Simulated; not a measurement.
# Simulated STM of Rh(533)

Wanted: filled- and empty-state images of Rh(533).

Program: an electronic-structure code. Level of theory: plane-wave DFT, PBE, built-in PAW, in the first sound run; inputs show where later runs differ. Results are calculated unless marked as measured.

This is a report of a sequence of runs, with most program output left out.

## Step 1: The structure

The cell holds 11 atoms: 11 Rh. Its edges and angles: a = 2.687 Å, b = 8.912 Å, c = 22.795 Å, α = 90.0°, β = 90.0°, γ = 98.7°. Vacuum lies along c.

Coordinates:

```cif
data_structure
_symmetry_space_group_name_H-M 'P 1'
_symmetry_Int_Tables_number 1
_cell_length_a 2.6870
_cell_length_b 8.9118
_cell_length_c 22.7949
_cell_angle_alpha 90.000
_cell_angle_beta 90.000
_cell_angle_gamma 98.671
_cell_volume 539.61
loop_
_atom_site_label
_atom_site_type_symbol
_atom_site_fract_x
_atom_site_fract_y
_atom_site_fract_z
_atom_site_occupancy
Rh1 Rh 0.11628 0.23256 0.37289 1
Rh2 Rh 0.48837 0.97674 0.39831 1
Rh3 Rh 0.86047 0.72093 0.42373 1
Rh4 Rh 0.23256 0.46512 0.44916 1
Rh5 Rh 0.60465 0.20930 0.47458 1
Rh6 Rh 0.97674 0.95349 0.50000 1
Rh7 Rh 0.34884 0.69767 0.52542 1
Rh8 Rh 0.72093 0.44186 0.55084 1
Rh9 Rh 0.09302 0.18605 0.57627 1
Rh10 Rh 0.46512 0.93023 0.60169 1
Rh11 Rh 0.83721 0.67442 0.62711 1
```

## Step 2: Relaxation

The structure is relaxed first, because levels and dipoles at a surface follow the positions of the outer atoms.

Input file input.yaml:

```yaml
crystal:
  lattice:
    - [2.68700577, 0.0, 0.0]
    - [-1.34350288, 8.80993757, 0.0]
    - [0.0, 0.0, 22.7949456726]
  atoms:
    - { symbol: Rh, position: [0.11627907, 0.23255814, 0.3728896801] }
    - { symbol: Rh, position: [0.48837209, 0.97674419, 0.3983117441] }
    - { symbol: Rh, position: [0.86046512, 0.72093023, 0.4237338081] }
    - { symbol: Rh, position: [0.23255814, 0.46511628, 0.449155872] }
    - { symbol: Rh, position: [0.60465116, 0.20930233, 0.474577936] }
    - { symbol: Rh, position: [0.97674419, 0.95348837, 0.5] }
    - { symbol: Rh, position: [0.34883721, 0.69767442, 0.525422064] }
    - { symbol: Rh, position: [0.72093023, 0.44186047, 0.550844128] }
    - { symbol: Rh, position: [0.09302326, 0.18604651, 0.5762661919] }
    - { symbol: Rh, position: [0.46511628, 0.93023256, 0.6016882559] }
    - { symbol: Rh, position: [0.8372093, 0.6744186, 0.6271103199] }
kpoints:
  mp_grid: { grid: [10, 3, 1] }
hamiltonian:
  xc: pbe
scf:
  occupations: { method: fermi_dirac, width: 0.1 }
  convergence: { dr2_threshold: 1.0e-08 }
efield:
  axis: 3
  dipole_correction: true
  ramp_position: 0.97
  ramp_width: 0.06
relax:
  f_tol: 0.015
  max_steps: 90
  constraints: [{ sites: [0, 1, 2] }]
output:
  write_potential: true
  write_density: true
  volumetric_format: npy
```

Launch:

```bash
dft run input.yaml --threads 4 --pin off --max-ram 6144MiB --backend cpu --events-out ev --progress --plain --runs-dir out
```

The job ended after 2.1 min (4 threads of Arm Neoverse V2, shared host; peak memory 1.7 GiB; 7.9 min of CPU time).

The steps of the relaxation:

```csv
step,energy less that of the first step (eV),largest force component (eV/Å)
1,0.0000,0.6725
2,-0.0700,0.4021
3,-0.0866,0.0279
4,-0.0868,0.0083
```

The atoms that moved most (Å):

```csv
atom,dx,dy,dz,length
Rh11,0.001,0.042,-0.131,0.137
Rh9,0.001,-0.013,-0.087,0.088
Rh4,-0.001,0.016,-0.076,0.078
Rh10,0.001,0.011,-0.069,0.070
Rh5,-0.001,0.035,-0.056,0.066
Rh7,0.001,-0.034,-0.047,0.058
Rh6,0.000,0.000,-0.040,0.040
Rh8,0.002,-0.019,-0.016,0.025
```

The relaxed structure:

```cif
data_structure
_symmetry_space_group_name_H-M 'P 1'
_symmetry_Int_Tables_number 1
_cell_length_a 2.6870
_cell_length_b 8.9118
_cell_length_c 22.7949
_cell_angle_alpha 90.000
_cell_angle_beta 90.000
_cell_angle_gamma 98.671
_cell_volume 539.61
loop_
_atom_site_label
_atom_site_type_symbol
_atom_site_fract_x
_atom_site_fract_y
_atom_site_fract_z
_atom_site_occupancy
Rh1 Rh 0.11628 0.23256 0.37289 1
Rh2 Rh 0.48837 0.97674 0.39831 1
Rh3 Rh 0.86047 0.72093 0.42373 1
Rh4 Rh 0.23303 0.46698 0.44582 1
Rh5 Rh 0.60640 0.21330 0.47211 1
Rh6 Rh 0.97685 0.95350 0.49824 1
Rh7 Rh 0.34735 0.69379 0.52336 1
Rh8 Rh 0.72066 0.43968 0.55013 1
Rh9 Rh 0.09265 0.18462 0.57243 1
Rh10 Rh 0.46611 0.93154 0.59867 1
Rh11 Rh 0.83982 0.67915 0.62138 1
```

This step gave:

```yaml
energy_at_zero_smearing: -70424.8625 eV
work_function_upper_face: 4.872 eV
work_function_lower_face: 4.852 eV
dipole_along_the_normal: -0.002689 e·Å
step_between_the_vacuum_levels: 0.02055 eV
```

The relaxation took 4 steps and lowered the energy by 0.087 eV; the largest force on the free atoms ends at 0.0083 eV/Å.

The work function of the upper face is 4.87 eV.

## Step 3: Images and spectra

This step: plane-wave DFT, PBE, built-in PAW; Tersoff-Hamann images.

In the Tersoff-Hamann model the current follows the density of the states between the Fermi level and the bias, at the tip's place. That density is a faint tail, so the mesh is dense, empty bands are added and converged tightly, and narrow windows give the spectrum.

Input file input.yaml:

```yaml
crystal:
  lattice:
    - [2.68700577, -8.0e-10, 0.0]
    - [-1.3435028825, 8.8099375704, 0.0]
    - [0.0, 0.0, 22.7949456726]
  atoms:
    - { symbol: Rh, position: [0.11627907, 0.23255814, 0.3728896801] }
    - { symbol: Rh, position: [0.488372095, 0.97674419, 0.3983117441] }
    - { symbol: Rh, position: [0.860465115, 0.72093023, 0.4237338081] }
    - { symbol: Rh, position: [0.2330344523, 0.4669825149, 0.4458226611] }
    - { symbol: Rh, position: [0.6064003994, 0.2132995907, 0.4721138907] }
    - { symbol: Rh, position: [0.9768505068, 0.9535022308, 0.4982429002] }
    - { symbol: Rh, position: [0.3473546139, 0.6937864174, 0.523360246] }
    - { symbol: Rh, position: [0.7206613818, 0.4396814864, 0.5501340318] }
    - { symbol: Rh, position: [0.0926507242, 0.1846215465, 0.5724323205] }
    - { symbol: Rh, position: [0.4661106032, 0.9315365677, 0.5986674645] }
    - { symbol: Rh, position: [0.8398200783, 0.6791541573, 0.6213829433] }
kpoints:
  mp_grid: { grid: [22, 8, 1] }
hamiltonian:
  xc: pbe
scf:
  occupations: { method: fermi_dirac, width: 0.05 }
  convergence: { dr2_threshold: 1.0e-09 }
  n_extra_bands: 23
efield:
  axis: 3
  dipole_correction: true
  ramp_position: 0.97
  ramp_width: 0.06
output:
  band_densities:
    - { e_range: [-0.2, 0] }
    - { e_range: [-0.7, 0] }
    - { e_range: [-1.5, 0] }
    - { e_range: [0, 0.2] }
    - { e_range: [0, 0.7] }
    - { e_range: [0, 1.5] }
    - { e_range: [-2.0, -1.8] }
    - { e_range: [-1.8, -1.6] }
    - { e_range: [-1.6, -1.4] }
    - { e_range: [-1.4, -1.2] }
    - { e_range: [-1.2, -1.0] }
    - { e_range: [-1.0, -0.8] }
    - { e_range: [-0.8, -0.6] }
    - { e_range: [-0.6, -0.4] }
    - { e_range: [-0.4, -0.2] }
    - { e_range: [0.2, 0.4] }
    - { e_range: [0.4, 0.6] }
    - { e_range: [0.6, 0.8] }
    - { e_range: [0.8, 1.0] }
    - { e_range: [1.0, 1.2] }
    - { e_range: [1.2, 1.4] }
    - { e_range: [1.4, 1.6] }
    - { e_range: [1.6, 1.8] }
    - { e_range: [1.8, 2.0] }
  band_residual_tolerance: 0.0001
  dos: { projected: true, e_range: [-5, 4] }
  write_potential: true
  write_density: true
  volumetric_format: npy
```

Run time: 6.3 min. Hardware: 4 threads; peak memory 5.4 GiB; 25 min of CPU time.

This step gave:

```yaml
energy_at_zero_smearing: -70424.8444 eV
work_function_upper_face: 4.866 eV
work_function_lower_face: 4.844 eV
dipole_along_the_normal: -0.002837 e·Å
decay_constant_at_minus_0p2_v: 1.201 Å⁻¹
decay_constant_at_minus_0p7_v: 1.211 Å⁻¹
decay_constant_at_minus_1p5_v: 1.246 Å⁻¹
decay_constant_at_plus_0p2_v: 1.186 Å⁻¹
decay_constant_at_plus_0p7_v: 1.159 Å⁻¹
decay_constant_at_plus_1p5_v: 1.078 Å⁻¹
step_between_the_vacuum_levels: 0.02168 eV
```

Tip height over the top atom over a1 and a2. Constant current at the density 1.899e-04 e/Å^3, sample bias +0.7 V.

Ten even steps from '0' (1.99 Å) to '9' (3.43 Å), each cell a mean:
```
555556666666665555
666666666666666666
777777777777777777
888888888888888888
999988888889999999
999999999999999999
999999999999999999
999999999999999999
999988889999999999
888888888888888888
766666666777777777
444444444555555555
222222222233333322
000000000011111100
000000000000000000
000000000000000000
111111100000000011
111111111111111111
222222222222222222
333333333333333333
444444444444444444
444555555555555544
```
Columns: a1 from 0 to 0.944; rows upwards: a2 from 0 to 0.967.

Tip height over the top atom over a1 and a2. Constant current at the density 5.199e-05 e/Å^3, sample bias -0.2 V.

Values in Å, 12 rows by 16 columns, each cell a mean:
```
2.96 2.97 2.97 2.98 2.98 2.99 2.99 2.99 2.99 2.99 2.99 2.98 2.98 2.97 2.97 2.97
3.12 3.12 3.12 3.12 3.12 3.12 3.12 3.12 3.12 3.12 3.12 3.12 3.12 3.12 3.12 3.12
3.28 3.28 3.28 3.27 3.27 3.27 3.27 3.27 3.27 3.27 3.28 3.28 3.28 3.29 3.29 3.29
3.36 3.36 3.35 3.35 3.34 3.34 3.34 3.34 3.35 3.35 3.36 3.36 3.36 3.36 3.36 3.36
3.30 3.30 3.29 3.29 3.28 3.28 3.28 3.29 3.29 3.30 3.30 3.31 3.31 3.31 3.31 3.31
3.09 3.08 3.07 3.07 3.07 3.07 3.07 3.08 3.08 3.09 3.10 3.10 3.10 3.10 3.10 3.09
2.62 2.61 2.60 2.59 2.59 2.60 2.61 2.62 2.63 2.64 2.65 2.65 2.65 2.65 2.64 2.63
2.06 2.05 2.05 2.05 2.05 2.05 2.06 2.07 2.08 2.09 2.09 2.09 2.09 2.09 2.08 2.07
2.06 2.06 2.06 2.06 2.06 2.05 2.04 2.03 2.02 2.01 2.01 2.01 2.02 2.03 2.04 2.05
2.31 2.31 2.31 2.31 2.31 2.31 2.30 2.30 2.29 2.29 2.29 2.29 2.30 2.30 2.31 2.31
2.58 2.58 2.58 2.58 2.59 2.59 2.60 2.60 2.60 2.60 2.60 2.60 2.60 2.59 2.59 2.58
2.79 2.79 2.80 2.80 2.81 2.82 2.82 2.83 2.83 2.83 2.83 2.82 2.81 2.81 2.80 2.79
```
Columns: a1 from 0 to 0.944; rows upwards: a2 from 0 to 0.967.

Tip height over the top atom over a1 and a2. Constant current at the density 1.450e-04 e/Å^3, sample bias -0.7 V.

Ten even steps from '0' (2.09 Å) to '9' (3.36 Å), each cell a mean:
```
666666666666666666
777777777777777777
777777777777777777
888888888888888888
999999999999999999
999999999999999999
999999999999999999
999999999999999999
999999999999999999
888888888888888888
777777777777777777
555555555555555555
333333333333333333
111111111111111111
000000000000000000
000000000000000000
000000000000000000
111111111111111111
222222222222222222
333333333333333333
444444444444444444
555555555555555555
```
Columns: a1 from 0 to 0.944; rows upwards: a2 from 0 to 0.967.

Tip height over the top atom over a1 and a2. Constant current at the density 2.299e-04 e/Å^3, sample bias -1.5 V.

Values in Å, 12 rows by 16 columns, each cell a mean:
```
2.97 2.97 2.97 2.98 2.98 2.98 2.98 2.98 2.98 2.98 2.98 2.98 2.98 2.97 2.97 2.97
3.13 3.13 3.13 3.13 3.13 3.13 3.13 3.13 3.13 3.13 3.13 3.13 3.13 3.13 3.13 3.13
3.27 3.27 3.27 3.27 3.27 3.27 3.27 3.27 3.27 3.27 3.27 3.27 3.28 3.28 3.28 3.28
3.33 3.33 3.33 3.33 3.32 3.32 3.32 3.32 3.33 3.33 3.33 3.33 3.33 3.33 3.33 3.33
3.27 3.26 3.26 3.26 3.26 3.26 3.26 3.26 3.26 3.26 3.27 3.27 3.27 3.27 3.27 3.27
3.06 3.06 3.06 3.05 3.05 3.05 3.05 3.06 3.06 3.07 3.07 3.08 3.08 3.08 3.07 3.07
2.67 2.66 2.66 2.66 2.66 2.66 2.67 2.67 2.68 2.69 2.69 2.69 2.69 2.69 2.68 2.68
2.29 2.29 2.29 2.29 2.29 2.29 2.29 2.30 2.30 2.30 2.30 2.30 2.30 2.30 2.30 2.30
2.24 2.24 2.24 2.24 2.24 2.24 2.24 2.23 2.23 2.23 2.23 2.23 2.23 2.23 2.23 2.24
2.39 2.39 2.39 2.39 2.39 2.39 2.39 2.39 2.39 2.39 2.39 2.39 2.39 2.39 2.39 2.39
2.60 2.60 2.60 2.60 2.60 2.61 2.61 2.61 2.61 2.61 2.61 2.61 2.61 2.61 2.60 2.60
2.79 2.79 2.79 2.79 2.80 2.80 2.80 2.81 2.81 2.81 2.80 2.80 2.80 2.79 2.79 2.79
```
Columns: a1 from 0 to 0.944; rows upwards: a2 from 0 to 0.967.

Density over a1 and a2. Constant height 4.5 Å over the top atom, sample bias +1.5 V.

Ten even steps from '_' (0.44 × 1e-5 e/Å³) to '@' (3.38 × 1e-5 e/Å³), each cell a mean:
```
------------------------------------
====================================
++++++++++++++++++++++++++++++++++++
####################################
%%%%%%%%%%%%%%%%%%%%%%%%%%%%%%%%%%%%
@@@@@@@@@@@@@@@@@@@@@@@@@@@@@@@@@@@@
@@@@@@@@@@@@@@@@@@@@@@@@@@@@@@@@@@@@
@@@@@@@@@@@@@@@@@@@@@@@@@@@@@@@@@@@@
%%####################%%%%%%%%%%%%%%
************************************
====================================
::::::::::::::::::::::::::::::::::::
....................................
____________________________________
____________________________________
____________________________________
____________________________________
____________________________________
____________________________________
____________________________________
....................................
::::::::::::::::::::::::::::::::::::
```
Columns: a1 from 0 to 0.944; rows upwards: a2 from 0 to 0.967.

The local density of states 4 A over the top atom by energy, zero at the Fermi level; values in e/(Å³ eV):

```
energy (eV)  mean over the cell  over Rh (atom 11)
      -1.90              3.2e-6             7.1e-6
      -1.70              4.3e-6             7.4e-6
      -1.50              6.1e-6             8.9e-6
      -1.30              7.2e-6             1.2e-5
      -1.10              8.8e-6             2.0e-5
      -0.90              7.8e-6             1.6e-5
      -0.70              8.6e-6             1.7e-5
      -0.50              1.5e-5             3.3e-5
      -0.30              2.2e-5             4.7e-5
      -0.10              2.4e-5             5.3e-5
       0.10              2.9e-5             6.9e-5
       0.30              3.5e-5             8.7e-5
       0.50              2.2e-5             5.7e-5
       0.70              2.3e-5             4.8e-5
       0.90              2.9e-5             5.5e-5
       1.10              2.5e-5             5.0e-5
       1.30              4.9e-5             1.0e-4
       1.50              5.6e-5             1.2e-4
       1.70              1.1e-4             2.2e-4
       1.90              9.5e-5             2.0e-4
```

States from 0 to 1.5 eV. Table of planar mean of the window's density by height over the top atom:

```
height over the top atom (Å)  planar mean of the window's density (e/Å³)
                        1.50                                     0.00847
                        1.75                                     0.00524
                        2.00                                     0.00318
                        2.25                                     0.00191
                        2.50                                     0.00115
                        2.75                                      6.8e-4
                        3.00                                      4.0e-4
                        3.25                                      2.4e-4
                        3.50                                      1.4e-4
                        3.75                                      8.2e-5
                        4.00                                      4.8e-5
                        4.25                                      2.8e-5
                        4.50                                      1.6e-5
                        4.75                                      9.4e-6
                        5.00                                      5.5e-6
                        5.25                                      3.2e-6
                        5.50                                      1.8e-6
                        5.75                                      1.1e-6
                        6.00                                      6.3e-7
                        6.25                                      3.7e-7
                        6.50                                      2.2e-7
                        6.75                                      1.3e-7
                        7.00                                      7.6e-8
```

Projected DOS per atom over height of the atomic layer and energy from the Fermi level. Layers: Rh Rh Rh Rh Rh Rh Rh Rh Rh Rh Rh from below.

Ten even steps from '0' (0.16 states/eV) to '9' (2.50 states/eV), each cell a mean:
```
00000000000
00000000000
00000000000
00000000000
00000000000
00000000000
00000000000
22232123222
65657775656
89787778798
76465556457
85564446557
98855455889
96753335769
75653225657
88986658988
67876567866
66665756666
45553435565
34353334343
34357365343
24459895543
```
Columns: height of the atomic layer (Å) from 8.5 to 14.2 (not evenly spaced); rows upwards: energy from the Fermi level (eV) from -4.97 to 3.92.

Band density in the ca plane at fractional y = 0.213, with atoms of Rh within 0.2 Å of it.

Ten steps, logarithmic in the rise over the least value, from '0' (0.00 Å⁻³) to '9' (0.25 Å⁻³), each cell a mean:
```
00000000001246776423676423567642100000000000
00000000001234554225898631344432100000000000
00000000001223322136899731122221100000000000
00000000001223332136899731222221100000000000
00000000001234565225788522455432100000000000
00000000001357887522565324677643100000000000
00000000001358999731232125888753100000000000
00000000001358999731233125788753100000000000
```
Columns run along c (16.0 Å, from fractional 0.14 to 0.84 of the cell), rows up along a (2.7 Å). Atoms in or near the plane, at fractional coordinates: Rh at (0.37, 0.12), Rh at (0.47, 0.61).

Band density in the ca plane at fractional y = 0.213, with atoms of Rh within 0.2 Å of it.

Values in Å⁻³, 5 rows by 16 columns, each cell a mean:
```
0.00 0.00 0.00 0.00 0.05 0.21 0.05 0.14 0.09 0.06 0.15 0.02 0.00 0.00 0.00 0.00
0.00 0.00 0.00 0.00 0.02 0.03 0.02 0.37 0.22 0.01 0.02 0.01 0.00 0.00 0.00 0.00
0.00 0.00 0.00 0.00 0.03 0.07 0.02 0.28 0.17 0.02 0.05 0.01 0.00 0.00 0.00 0.00
0.00 0.00 0.00 0.00 0.08 0.38 0.09 0.06 0.04 0.11 0.26 0.02 0.00 0.00 0.00 0.00
0.00 0.00 0.00 0.00 0.11 0.63 0.17 0.02 0.01 0.18 0.33 0.03 0.00 0.00 0.00 0.00
```
Columns run along c (16.0 Å, from fractional 0.14 to 0.84 of the cell), rows up along a (2.7 Å). Atoms in or near the plane, at fractional coordinates: Rh at (0.37, 0.12), Rh at (0.47, 0.61).

Band density in the ca plane at fractional y = 0.213, with atoms of Rh within 0.2 Å of it.

Ten steps, logarithmic in the rise over the least value, from '0' (0.0 Å⁻³) to '9' (1.6 Å⁻³), each cell a mean:
```
00000000001246887533565324677642100000000000
00000000001234554334687532445432100000000000
00000000001123332236898642233321100000000000
00000000001233433236798632233321100000000000
00000000001235665434686433456532100000000000
00000000001247888632454324778753100000000000
00000000001257999741232125889753100000000000
00000000001257999742233225889753100000000000
```
Columns run along c (16.0 Å, from fractional 0.14 to 0.84 of the cell), rows up along a (2.7 Å). Atoms in or near the plane, at fractional coordinates: Rh at (0.37, 0.12), Rh at (0.47, 0.61).

By hand: a state at energy E under a flat barrier decays with κ = 0.512 √(barrier in eV) Å⁻¹. For the window at +0.2 V the mean barrier is 4.87 − (+0.10) = 4.77 eV, so κ = 1.12 Å⁻¹ for states at the zone centre; the fit gives 1.19 Å⁻¹. It is larger, as for states with momentum along the surface, which decay faster.

Over the biases and setpoints the corrugation runs from 0.89 to 1.6 Å.

## Step 4: A changed input

A run with a changed input: it repeats the earlier run that gave the images with kpoints.mp_grid.grid from [22, 8, 1] to [6, 2, 1]; its output block differs too.

input.yaml, the sections that differ from step 3:

```yaml
kpoints:
  mp_grid: { grid: [6, 2, 1] }
output:
  band_densities: [{ e_range: [-0.7, 0] }, { e_range: [0, 0.7] }]
  write_potential: true
  write_density: true
  volumetric_format: npy
# crystal, hamiltonian, scf, efield: as in step 3
```

Run time: 18 s. Hardware: 4 threads; peak memory 1.5 GiB; 71 s of CPU time.

```
                                    quantity   this run  earlier run  difference
              work function, upper face (eV)      4.950        4.866       0.083
               dipole along the normal (e·Å)  -0.002513    -0.002837      3.2e-4
              decay constant at -0.7 V (Å⁻¹)      1.191        1.211      -0.020
corrugation at -0.7 V, setpoint from 3 Å (Å)      1.465        1.287        0.18
              decay constant at +0.7 V (Å⁻¹)      1.230        1.159       0.071
corrugation at +0.7 V, setpoint from 3 Å (Å)      1.647        1.453        0.19
```

What moves beyond 0.01 in its unit (for the dipole 0.5 % and 5e-5 e·Å, for corrugations under 0.1 Å a tenth of their size): corrugation at +0.7 V, setpoint from 3 Å (+0.194 Å), corrugation at -0.7 V, setpoint from 3 Å (+0.179 Å), work function, upper face (+0.0835 eV), decay constant at +0.7 V (+0.0709 Å⁻¹) and dipole along the normal (+0.000324 e·Å), among others.

The change shows in the results, which are not taken further.

[end of part 1 of 2]

[Logs are printed without paths, hosts, clocks, repeated set-up lines and the standing remarks that a program may print on its own settings, such as how far it seeks lower states.]

[Hosts, paths, dates, database ids (printed as entryN), source tags and the programs' standing remarks are cut or masked in the printed files.]
